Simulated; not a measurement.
# CaTiO3 (model cell, started as cubic perovskite with Ti in the octahedra): following an unstable mode

Aim: this structure of CaTiO3 (model cell, started as cubic perovskite with Ti in the octahedra) is to be tested for unstable modes, and one is followed downhill.

Method: DFT PBEsol, scalar-relativistic, plane waves, PAW; PAW set soft_1.

Report form: the programs' logs are mostly left out.

## Step 1: The starting structure

Symmetry: Pm-3m, No. 221, cubic system. Conventional cell: a = 3.841 Å, b = 3.841 Å, c = 3.841 Å, α = 90.00°, β = 90.00°, γ = 90.00°. Ca has 12 O at 2.72 Å nearest. Nearest to Ti lie 6 O at 1.92 Å. Nearest to O lie 2 Ti at 1.92 Å and 4 Ca at 2.72 Å. Farther neighbours and most contacts between anions are not listed.

Structure file:

```cif
data_structure
_symmetry_space_group_name_H-M 'Pm-3m'
_symmetry_Int_Tables_number 221
_cell_length_a 3.8415
_cell_length_b 3.8415
_cell_length_c 3.8415
_cell_angle_alpha 90.000
_cell_angle_beta 90.000
_cell_angle_gamma 90.000
_cell_volume 56.69
loop_
_atom_site_label
_atom_site_type_symbol
_atom_site_symmetry_multiplicity
_atom_site_Wyckoff_symbol
_atom_site_fract_x
_atom_site_fract_y
_atom_site_fract_z
_atom_site_occupancy
Ca1 Ca 1 a 0.00000 0.00000 0.00000 1
Ti1 Ti 1 b 0.50000 0.50000 0.50000 1
O1 O 3 c 0.50000 0.50000 0.00000 1
```

## Step 2: The dispersion

The cell comes from relaxations at this level that are not shown. Stability and thermal properties need the whole zone. Linear response on a 4×4×4 q mesh gives force constants as far as a supercell of that size would, and the tensors from the zone-centre run are typed in so that the long-range dipole term is interpolated apart.

Input file input.yaml:

```yaml
crystal:
  lattice:
    - [3.8414739575, 0.0, 0.0]
    - [0.0, 3.8414739575, 0.0]
    - [0.0, 0.0, 3.8414739575]
  atoms:
    - { symbol: Ca, position: [0.0, 0.0, 0.0] }
    - { symbol: Ti, position: [0.5, 0.5, 0.5] }
    - { symbol: O, position: [0.5, 0.5, 0.0] }
    - { symbol: O, position: [0.5, 0.0, 0.5] }
    - { symbol: O, position: [0.0, 0.5, 0.5] }
kpoints:
  mp_grid: { grid: [8, 8, 8] }
hamiltonian:
  xc: pbesol
  pseudopotentials: { kind: paw, paw: { folder: soft_1 }, xc_functional: pbe }
scf:
  occupations: { method: fixed }
output:
  eigenvalues: true
phonons:
  method: dfpt
  qmesh: [4, 4, 4]
  temperatures: { t_max: 1000, t_step: 50 }
  qpath:
    path:
      - [[0.0, 0.0, 0.0], [0.0, 0.5, 0.0], [0.5, 0.5, 0.0], [0.0, 0.0, 0.0], [0.5, 0.5, 0.5], [0.0, 0.5, 0.0]]
      - [[0.5, 0.5, 0.5], [0.5, 0.5, 0.0]]
    npoints: 10
  non_analytic_term:
    high_frequency_dielectric_tensor: [[6.2775, 0.0, 0.0], [0.0, 6.2775, 0.0], [0.0, 0.0, 6.2775]]
    born_effective_charges:
      - { species: Ca, tensor: [[2.5789, 0.0, 0.0], [0.0, 2.5789, 0.0], [0.0, 0.0, 2.5789]] }
      - { species: Ti, tensor: [[7.2581, 0.0, 0.0], [0.0, 7.2581, 0.0], [0.0, 0.0, 7.2581]] }
      - { species: O, tensor: [[-2.0228, 0.0, 0.0], [0.0, -2.0228, 0.0], [0.0, 0.0, -5.7914]] }
      - { species: O, tensor: [[-2.0228, 0.0, 0.0], [0.0, -5.7914, 0.0], [0.0, 0.0, -2.0228]] }
      - { species: O, tensor: [[-5.7914, 0.0, 0.0], [0.0, -2.0228, 0.0], [0.0, 0.0, -2.0228]] }
    source: "zone-centre run at this cell"
```

Launch:

```
$ dft run input.yaml --threads 8 --pin off --max-ram 16384MiB --backend cpu --events-out ev --progress --plain --runs-dir out
```

Wall time 6.2 min (8 threads of Intel Xeon at 2.70GHz, shared host); peak memory 2.1 GiB.

Numbers from this step:

| Quantity | Value |
| --- | --- |
| gap on the k-mesh | 1.894 eV |
| volume per atom | 11.34 Å³ |
| sum-rule residual before enforcement | 1.94e-4 eV/Å² |
| lowest frequency on the path | -208.2 cm⁻¹ |
| point group | m-3m |
| highest frequency on the path or at a solved wavevector | 888.6 cm⁻¹ |
| highest optical mode at the zone centre (no LO-TO term) | 586.3 cm⁻¹ |
| lowest optical zone-centre mode | -142.0 cm⁻¹ |
| lowest mode on the q mesh (acoustic modes at Γ apart) | -208.2 cm⁻¹ |

Frequencies (cm⁻¹) solved at each irreducible wavevector; negative means imaginary. Frequencies by wavevector, by row:

| q in reciprocal lattice units | star | mode 1 | mode 2 | mode 3 | mode 4 | mode 13 | mode 14 | mode 15 |
| --- | --- | --- | --- | --- | --- | --- | --- | --- |
| 0 0 0 | 1 | -142 | -142 | -142 | 0 | 586.3 | 586.3 | 586.3 |
| 0 0 0.25 | 6 | -95.3 | -95.3 | 76.5 | 76.5 | 576.5 | 576.5 | 825.6 |
| 0 0 -0.5 | 3 | 42.8 | 42.8 | 84.8 | 84.8 | 564.9 | 564.9 | 809.9 |
| 0 0.25 0.25 | 12 | -94.8 | -44.9 | 50.5 | 102.8 | 566.4 | 590.8 | 846 |
| 0 0.25 -0.5 | 12 | -100.5 | 53.6 | 61.2 | 68.5 | 554.4 | 582.4 | 841.3 |
| 0 -0.5 -0.5 | 3 | -197.2 | 18.6 | 18.6 | 75.8 | 541.6 | 573.8 | 853.4 |
| 0.25 0.25 0.25 | 8 | -79.9 | -79.9 | -68.9 | 74.7 | 578.8 | 578.8 | 865.1 |
| 0.25 0.25 -0.5 | 12 | -121 | -86 | -59.1 | 68 | 565.4 | 572 | 865.9 |
| 0.25 -0.5 -0.5 | 6 | -202.7 | -107.9 | -107.9 | 86.4 | 554.7 | 560.1 | 876.2 |
| -0.5 -0.5 -0.5 | 1 | -208.2 | -208.2 | -208.2 | 94.9 | 544.9 | 544.9 | 888.6 |

Interpolated from a 4×4×4 q mesh, with the LO-TO term (at Γ the limit along the path; where Γ stands inside the path, tables give the limit on arrival). The phonon branches at the labelled points (cm⁻¹):

| point | branch 1 | branch 2 | branch 3 | branch 4 | branch 12 | branch 13 | branch 14 | branch 15 |
| --- | --- | --- | --- | --- | --- | --- | --- | --- |
| Γ | -142 | -142 | 0 | 0 | 429 | 586 | 586 | 830 |
| halfway | -95 | -95 | 76 | 76 | 472 | 576 | 576 | 826 |
| X | 43 | 43 | 85 | 85 | 529 | 565 | 565 | 810 |
| halfway | -100 | 54 | 61 | 68 | 516 | 554 | 582 | 841 |
| M | -197 | 19 | 19 | 76 | 495 | 542 | 574 | 853 |
| halfway | -95 | -45 | 50 | 103 | 469 | 566 | 591 | 846 |
| Γ | -142 | -142 | 0 | 0 | 429 | 586 | 586 | 830 |
| halfway | -80 | -80 | -69 | 75 | 465 | 579 | 579 | 865 |
| R | -208 | -208 | -208 | 95 | 446 | 545 | 545 | 889 |
| halfway | -121 | -86 | -59 | 68 | 501 | 565 | 572 | 866 |
| X | 43 | 43 | 85 | 85 | 529 | 565 | 565 | 810 |
| jump to R | -208 | -208 | -208 | 95 | 446 | 545 | 545 | 889 |
| halfway | -203 | -108 | -108 | 86 | 477 | 555 | 560 | 876 |
| M | -197 | 19 | 19 | 76 | 495 | 542 | 574 | 853 |

Symmetry leaves 10 wavevectors to solve. The lowest mode among them, the acoustic zeros apart, lies at q = (-0.5, -0.5, -0.5) and is imaginary, 208.2i cm⁻¹, so the energy falls along it.

## Step 3: The mode frozen in, largest atomic shift 0 Å

The mode followed lies at q = (-0.5, -0.5, -0.5) with frequency 208.2i cm⁻¹ and is 3-fold degenerate, the softest among the wavevectors solved. At small amplitude the distorted cell has space group no. 140 by a symmetry search on the positions. The undistorted cell that holds it gives the zero of energy on the same k mesh.

System of this step: CaTiO3 (model cell, started as cubic perovskite with Ti in the octahedra). Symmetry: Pm-3m, No. 221, cubic system. The conventional cell has a = 3.841 Å, b = 3.841 Å, c = 3.841 Å, α = 90.00°, β = 90.00°, γ = 90.00°. Nearest to Ca lie 12 O at 2.72 Å. Nearest to Ti lie 6 O at 1.92 Å. Nearest to O lie 2 Ti at 1.92 Å and 4 Ca at 2.72 Å. Farther neighbours and most contacts between anions are not listed.

Input file input.yaml:

```yaml
crystal:
  lattice:
    - [3.8414739575, 3.8414739575, 0.0]
    - [3.8414739575, 0.0, 3.8414739575]
    - [3.8414739575, 0.0, -3.8414739575]
  atoms:
    - { symbol: Ca, position: [0.0, 0.5, 0.5] }
    - { symbol: Ca, position: [0.0, 0.0, 0.0] }
    - { symbol: Ti, position: [0.5, 0.25, 0.75] }
    - { symbol: Ti, position: [0.5, 0.75, 0.25] }
    - { symbol: O, position: [0.5, 0.5, 0.5] }
    - { symbol: O, position: [0.5, 0.0, 0.0] }
    - { symbol: O, position: [0.0, 0.5, 0.0] }
    - { symbol: O, position: [0.0, 0.0, 0.5] }
    - { symbol: O, position: [0.5, 0.0, 0.5] }
    - { symbol: O, position: [0.5, 0.5, 0.0] }
kpoints:
  mp_grid: { grid: [8, 8, 8] }
hamiltonian:
  xc: pbesol
  pseudopotentials: { kind: paw, paw: { folder: soft_1 }, xc_functional: pbe }
scf:
  occupations: { method: gaussian, width: 0.02 }
output:
  forces: true
  stress: true
  eigenvalues: true
```

Run time: 2.6 s. Hardware: 8 threads; peak memory 0.67 GiB; 16 s of CPU time.

This step gave:

```
pressure                         : -0.004983 GPa
energy from the undistorted cell : 0 meV/atom
```

At this level the gap is 1.89 eV on the k-mesh of the self-consistent run, which can miss the band edges.

## Step 4: The mode frozen in, largest atomic shift 0.45 Å

The atoms are moved along the unstable eigenvector, the largest shift by 0.45 Å, with the cell fixed.

input.yaml, the sections that differ from step 3:

```yaml
crystal:
  lattice:
    - [3.8414739575, 3.8414739575, 0.0]
    - [3.8414739575, 0.0, 3.8414739575]
    - [3.8414739575, 0.0, -3.8414739575]
  atoms:
    - { symbol: Ca, position: [0.0, 0.5, 0.5] }
    - { symbol: Ca, position: [0.0, 0.0, 0.0] }
    - { symbol: Ti, position: [0.5, 0.25, 0.75] }
    - { symbol: Ti, position: [0.5, 0.75, 0.25] }
    - { symbol: O, position: [0.5, 0.5585712678, 0.5585712678] }
    - { symbol: O, position: [0.5, -0.0585712678, -0.0585712678] }
    - { symbol: O, position: [0.0, 0.5, 0.0] }
    - { symbol: O, position: [0.0, 0.0, 0.5] }
    - { symbol: O, position: [0.5, 0.0585712678, 0.4414287322] }
    - { symbol: O, position: [0.5, 0.4414287322, 0.0585712678] }
# kpoints, hamiltonian, scf, output: as in step 3
```

Run time: 4.8 s. Hardware: 8 threads; peak memory 0.76 GiB.

This step gave:

- pressure: -3.887 GPa
- gap on the k-mesh: 2.267 eV
- energy from the undistorted cell: -44.78 meV/atom

The energy, extrapolated to zero smearing, is -44.78 meV/atom against the undistorted cell.

The run ends at a pressure of -3.89 GPa, with forces up to 0.067 eV/Å.

## Step 5: Energy along the mode, all amplitudes (two of the runs are shown above)

An imaginary frequency means negative curvature, so the energy should fall and then rise again as anharmonic terms take over.

This step gave:

| Item | Value |
| --- | --- |
| depth at the lowest point sampled | 44.78 meV/atom |
| largest atomic shift at that point | 0.45 Å |

Table of energy from the parent by largest atomic shift:

| largest atomic shift (Å) | energy from the parent (meV/atom) |
| --- | --- |
| 0.000 | 0 |
| 0.040 | -0.812 |
| 0.080 | -3.20 |
| 0.140 | -9.37 |
| 0.220 | -20.9 |
| 0.320 | -36.1 |
| 0.450 | -44.8 |
| 0.600 | -14.2 |

Displacement at unit largest shift by atom:

| atom | x (Å) | y (Å) | z (Å) | size |
| --- | --- | --- | --- | --- |
| Ca1 | 0.00 | 0.00 | 0.00 | 0.00 |
| Ca2 | 0.00 | 0.00 | 0.00 | 0.00 |
| Ti3 | 0.00 | 0.00 | 0.00 | 0.00 |
| Ti4 | 0.00 | 0.00 | 0.00 | 0.00 |
| O5 | 1.00 | 0.00 | 0.00 | 1.00 |
| O6 | -1.00 | 0.00 | 0.00 | 1.00 |
| O7 | 0.00 | 0.00 | 0.00 | 0.00 |
| O8 | 0.00 | 0.00 | 0.00 | 0.00 |
| O9 | 0.00 | 0.00 | 1.00 | 1.00 |
| O10 | 0.00 | 0.00 | -1.00 | 1.00 |

The lowest of the steps tried is at 0.45 Å, 44.8 meV/atom below the parent; the bottom of the well need not coincide with a step.

## Step 6: Relaxing from the distorted cell

Starting from the lowest point found, all atoms and the cell are let go, so that strain and other modes of the same symmetry can join in.

input.yaml, as its differences from that of step 4:

```diff
@@ -22,3 +22,3 @@
 scf:
-  occupations: { method: gaussian, width: 0.02 }
+  occupations: { method: fixed }
 output:
@@ -27 +27,6 @@
   eigenvalues: true
+relax:
+  adjacent_minimum: "off"
+  f_tol: 0.002
+  max_steps: 120
+  cell: { stress_tol: 0.03 }
```

The job ended after 33 s (8 threads; peak memory 0.81 GiB; 3.6 min of CPU time).

Step by step:

| step | energy less that of the first step (eV) | largest force component (eV/Å) | pressure (GPa) | volume (Å³) |
| --- | --- | --- | --- | --- |
| 1 | 0.0000 | 0.0667 | -3.89 | 113.38 |
| 2 | -0.0597 | 0.0497 | -0.49 | 111.07 |
| 3 | -0.0731 | 0.0212 | 0.34 | 110.41 |
| 4 | -0.0730 | 0.0284 | 0.21 | 110.56 |
| 5 | -0.0733 | 0.0002 | -0.01 | 110.61 |
| 6* | -0.0679 | 0.0000 | -0.10 | 110.61 |
| 7 | -0.0681 | 0.0001 | 0.00 | 110.55 |
| 8* | -0.0679 | 0.0001 | 0.00 | 110.55 |

Relaxation steps marked * repeat the geometry before them on a plane-wave basis chosen anew for their cell, so energy and pressure can jump there.

The run keeps the 16 symmetry operations that it works with, so distortions that break them were not tested.

| conventional cell, symmetrised | before | after | change |
| --- | --- | --- | --- |
| a (Å) | 5.433 | 5.339 | -1.7 % |
| b (Å) | 5.433 | 5.339 | -1.7 % |
| c (Å) | 7.683 | 7.756 | +0.9 % |
| volume (Å³/atom) | 11.34 | 11.05 | -2.5 % |

The atoms that moved most (Å, as changes of fractional coordinates times the final cell):

| atom | dx | dy | dz | length |
| --- | --- | --- | --- | --- |
| O5 | 0.017 | 0.000 | 0.000 | 0.017 |
| O9 | 0.000 | 0.000 | 0.017 | 0.017 |
| O10 | 0.000 | 0.000 | -0.017 | 0.017 |
| O6 | -0.017 | 0.000 | 0.000 | 0.017 |

This step gave:

| Quantity | Value |
| --- | --- |
| pressure | -0.002743 GPa |
| gap on the k-mesh | 2.381 eV |
| volume per atom | 11.05 Å³ |

The distorted start has space group I4/mcm; the relaxation ends in I4/mcm.

## Step 7: The new phase in its own primitive cell

The relaxed structure is symmetrised, reduced to its primitive cell and relaxed tightly, as its phonons need.

input.yaml, the sections that differ from step 6:

```yaml
crystal:
  lattice:
    - [-2.6696251185, 2.6696251185, 3.8777840129]
    - [2.6696251185, -2.6696251185, 3.8777840129]
    - [2.6696251185, 2.6696251185, -3.8777840129]
  atoms:
    - { symbol: Ca, position: [0.25, 0.75, 0.5] }
    - { symbol: Ca, position: [0.75, 0.25, 0.5] }
    - { symbol: Ti, position: [0.0, 0.0, 0.0] }
    - { symbol: Ti, position: [0.5, 0.5, 0.0] }
    - { symbol: O, position: [0.18922493, 0.68922493, 0.87844986] }
    - { symbol: O, position: [0.81077507, 0.31077507, 0.12155014] }
    - { symbol: O, position: [0.75, 0.75, 0.0] }
    - { symbol: O, position: [0.25, 0.25, 0.0] }
    - { symbol: O, position: [0.31077507, 0.18922493, 0.5] }
    - { symbol: O, position: [0.68922493, 0.81077507, 0.5] }
relax:
  adjacent_minimum: "off"
  f_tol: 0.001
  max_steps: 60
  cell: { stress_tol: 0.01 }
# kpoints, hamiltonian, scf, output: as in step 6
```

The job ended after 8.8 s (8 threads; peak memory 0.78 GiB; 58 s of CPU time).

Little changed from the start: no atom moved by 0.005 Å and no cell edge by 0.1 %.

This step gave:

| Property | Result |
| --- | --- |
| pressure | -0.002741 GPa |
| direct gap on mesh | 2.381 eV |

The largest force component left is 0.062 meV/Å and the pressure is -0.003 GPa, within the tolerances set. The cell now holds 11.05 Å³/atom.

## Step 8: Modes of the new phase

A relaxed structure may still be a saddle point, so its zone-centre modes are computed. The response to a homogeneous field gives the Born charges and the dielectric tensor.

input.yaml, as its differences from that of step 7:

```diff
@@ -24,9 +24,6 @@
 output:
-  forces: true
-  stress: true
   eigenvalues: true
-relax:
-  adjacent_minimum: "off"
-  f_tol: 0.001
-  max_steps: 60
-  cell: { stress_tol: 0.01 }
+phonons:
+  method: dfpt
+  dielectric: true
+  rigid_motions: translations
```

Wall time 6.4 min (8 threads); peak memory 5.8 GiB.

This step gave:

| Quantity | Value |
| --- | --- |
| sum-rule residual before enforcement | 4.96e-5 eV/Å² |
| miss of the charge sum rule | 0.005552 e |
| estimated error of the dielectric tensor | 0.02341 |
| estimated error of the Born charges | 0.02457 e |
| point group | 4/mmm |
| highest optical mode at the zone centre (no LO-TO term) | 829.2 cm⁻¹ |
| lowest optical zone-centre mode | -105.5 cm⁻¹ |
| mean high-frequency dielectric constant | 6.326 |
| largest Born charge (third of the trace) | 7.043 e |
| top of the zone-centre spectrum with the field | 829.2 cm⁻¹ |

Without the LO-TO term. Patterns of degenerate modes are one choice out of their space. The modes at Γ (shares of kinetic energy by element, %) (negative means imaginary):

| mode | frequency (cm⁻¹) | symmetry | Ca % | Ti % | O % |
| --- | --- | --- | --- | --- | --- |
| 1 | -105.5 | Eg | 12 | 0 | 88 |
| 2 | -105.5 | Eg | 12 | 0 | 88 |
| 3 | -28.4 | Eu | 15 | 21 | 64 |
| 4 | -28.4 | Eu | 15 | 21 | 64 |
| 5 | 0.0 | acoustic | 29 | 35 | 35 |
| 6 | 0.0 | acoustic | 29 | 35 | 35 |
| 7 | 0.0 | acoustic | 29 | 35 | 35 |
| 8 | 135.3 | A2u | 0 | 50 | 50 |
| 9 | 176.0 | Eu | 49 | 47 | 4 |
| 10 | 176.0 | Eu | 49 | 47 | 4 |
| 11 | 188.5 | Eg | 87 | 0 | 13 |
| 12 | 188.5 | Eg | 87 | 0 | 13 |
| 13 | 208.8 | B2g | 100 | 0 | 0 |
| 14 | 226.4 | A2u | 70 | 15 | 15 |
| 15 | 254.2 | Eu | 6 | 1 | 93 |
| 16 | 254.2 | Eu | 6 | 1 | 93 |
| 17 | 290.9 | B1u | 0 | 0 | 100 |
| 18 | 295.7 | A1g | 0 | 0 | 100 |
| 19 | 431.5 | Eu | 0 | 96 | 4 |
| 20 | 431.5 | Eu | 0 | 96 | 4 |
| 21 | 433.3 | A1u | 0 | 100 | 0 |
| 22 | 438.8 | Eg | 1 | 0 | 99 |
| 23 | 438.8 | Eg | 1 | 0 | 99 |
| 24 | 454.8 | B2g | 0 | 0 | 100 |
| 25 | 512.8 | A2g | 0 | 0 | 100 |
| 26 | 523.1 | Eu | 0 | 0 | 100 |
| 27 | 523.1 | Eu | 0 | 0 | 100 |
| 28 | 523.6 | B1g | 0 | 0 | 100 |
| 29 | 560.4 | A2u | 0 | 0 | 100 |
| 30 | 829.2 | A2g | 0 | 0 | 100 |

Displacements in mode 1 (-105.5 cm⁻¹), the largest set to 1:
```
Ca1 -0.01  0.30  0.00
Ca2  0.01 -0.30  0.00
Ti3  0.00  0.00  0.00
Ti4  0.00  0.00  0.00
O5   0.00  0.00 -0.56
O6   0.00  0.00  0.56
O7  -0.04 -1.00  0.00
O8   0.04  1.00  0.00
O9   0.00  0.00 -0.60
O10  0.00  0.00  0.60
```

Displacements in mode 16 (254.2 cm⁻¹), the largest set to 1:
```
Ca1  0.02  0.26  0.00
Ca2  0.02  0.26  0.00
Ti3 -0.10 -0.05  0.00
Ti4  0.09 -0.06  0.00
O5  -0.63 -0.78  0.00
O6  -0.63 -0.78  0.00
O7   0.08  1.00  0.00
O8   0.08  1.00  0.00
O9   0.51 -0.69  0.00
O10  0.51 -0.69  0.00
```

Optical modes at the zone centre, without and with the macroscopic field of the longitudinal modes; each column is sorted by frequency, so a row need not hold one and the same mode. Modes with and without the field, by row:

| rank among optical modes | no field (cm⁻¹) | q along (1, 0, 0) (cm⁻¹) | q along (0, 0, 1) (cm⁻¹) |
| --- | --- | --- | --- |
| 1 | -105.5 | -105.5 | -105.5 |
| 2 | -105.5 | -105.5 | -105.5 |
| 3 | -28.4 | -28.4 | -28.4 |
| 4 | -28.4 | 135.3 | -28.4 |
| 5 | 135.3 | 167.3 | 176 |
| 6 | 176 | 176 | 176 |
| 7 | 176 | 188.5 | 188.5 |
| 8 | 188.5 | 188.5 | 188.5 |
| 9 | 188.5 | 208.8 | 208.8 |
| 10 | 208.8 | 226.4 | 220.5 |
| 11 | 226.4 | 250.2 | 254.2 |
| 12 | 254.2 | 254.2 | 254.2 |
| 13 | 254.2 | 290.9 | 290.9 |
| 14 | 290.9 | 295.7 | 295.7 |
| 15 | 295.7 | 401.2 | 431.5 |
| 16 | 431.5 | 431.5 | 431.5 |
| 17 | 431.5 | 433.3 | 433.3 |
| 18 | 433.3 | 438.8 | 438.8 |
| 19 | 438.8 | 438.8 | 438.8 |
| 20 | 438.8 | 454.8 | 454.8 |
| 21 | 454.8 | 464.1 | 471 |
| 22 | 512.8 | 512.8 | 512.8 |
| 23 | 523.1 | 523.1 | 523.1 |
| 24 | 523.1 | 523.6 | 523.1 |
| 25 | 523.6 | 560.4 | 523.6 |
| 26 | 560.4 | 767.9 | 800.2 |
| 27 | 829.2 | 829.2 | 829.2 |

Born charge (rows field, columns displacement) (e), principal values of the symmetric part by kind of site:

| atom | atoms with these values | low | middle | high | mean |
| --- | --- | --- | --- | --- | --- |
| Ca1 | 2 | 2.39 | 2.39 | 2.67 | 2.48 |
| Ti3 | 2 | 7.00 | 7.00 | 7.14 | 7.04 |
| O5 | 4 | -5.53 | -2.09 | -1.94 | -3.19 |
| O7 | 2 | -5.63 | -1.91 | -1.91 | -3.15 |

In full for O5:

```
-3.74  1.80  0.00
 1.80 -3.74  0.00
 0.00  0.00 -2.09
```

High-frequency dielectric tensor:

```
6.30 0.00 0.00
0.00 6.30 0.00
0.00 0.00 6.37
```

Transverse modes; imaginary modes are left out. Lines of the infrared spectrum (strongest = 100):

| position (cm⁻¹) | relative intensity |
| --- | --- |
| 135 | 100 |
| 176 | 16 |
| 188 | 0.0 |
| 209 | 0.0 |
| 226 | 7.8 |
| 254 | 5.1 |
| 291 | 0.0 |
| 296 | 0.0 |
| 432 | 9.5 |
| 433 | 0.0 |
| 439 | 0.0 |
| 455 | 0.0 |
| 513 | 0.0 |
| 523 | 44 |
| 524 | 0.0 |
| 560 | 26 |
| 829 | 0.0 |

Before it was imposed, the acoustic sum rule was missed by 5.0e-5 eV/Å² and the charge sum rule by 0.0056 e. Small misses are needed for a sound result but don't prove that mesh and cutoff are converged. The lowest optical mode is imaginary, 105.5i cm⁻¹, so the energy falls along it.

## Step 9: Results

| Property | Result |
| --- | --- |
| unstable mode of the parent | q = (-0.5, -0.5, -0.5), 208i cm⁻¹ |
| depth at the lowest point sampled | 44.8 meV/atom |
| largest atomic shift at that point | 0.45 Å |
| space group reached (within 0.01 Å) | I4/mcm |
| energy gained over the parent (first relaxation, on the mesh of the frozen mode) | 51.6 meV/atom |
| volume per atom, phase reached | 11.1 Å³ |
| gap on the k-mesh, phase reached | 2.38 eV |
| lowest optical zone-centre mode, phase reached | -105 cm⁻¹ |
| highest optical mode at the zone centre (no LO-TO term), phase reached | 829 cm⁻¹ |

What this shows: Along this mode the structure falls into I4/mcm, 51.6 meV/atom below the parent. At the parent's cell the well is 44.78 meV/atom deep on the steps tried, with its lowest point at a shift of 0.45 Å. Relaxing atoms and cell changes the gain by +6.79 meV/atom against the lowest step (energies at zero smearing). The new phase still has an imaginary mode at the zone centre of its cell, so it is a saddle point on the way to a lower structure. Of the 4 patterns followed to their end from this parent, this one ends 6.89 meV/atom above the lowest, Imma. Each path keeps the symmetry of its pattern, so a lower phase may lie along a pattern not tried. The PAW files were made for PBE and serve the other functionals too. The starting cell was built on a prototype and not taken from a measurement, so the phase need not exist.

[Logs are printed without paths, hosts, clocks, repeated set-up lines and the standing remarks that a program may print on its own settings, such as how far it seeks lower states.]

[Hosts, paths, dates, database ids (printed as entryN), source tags and the programs' standing remarks are cut or masked in the printed files.]
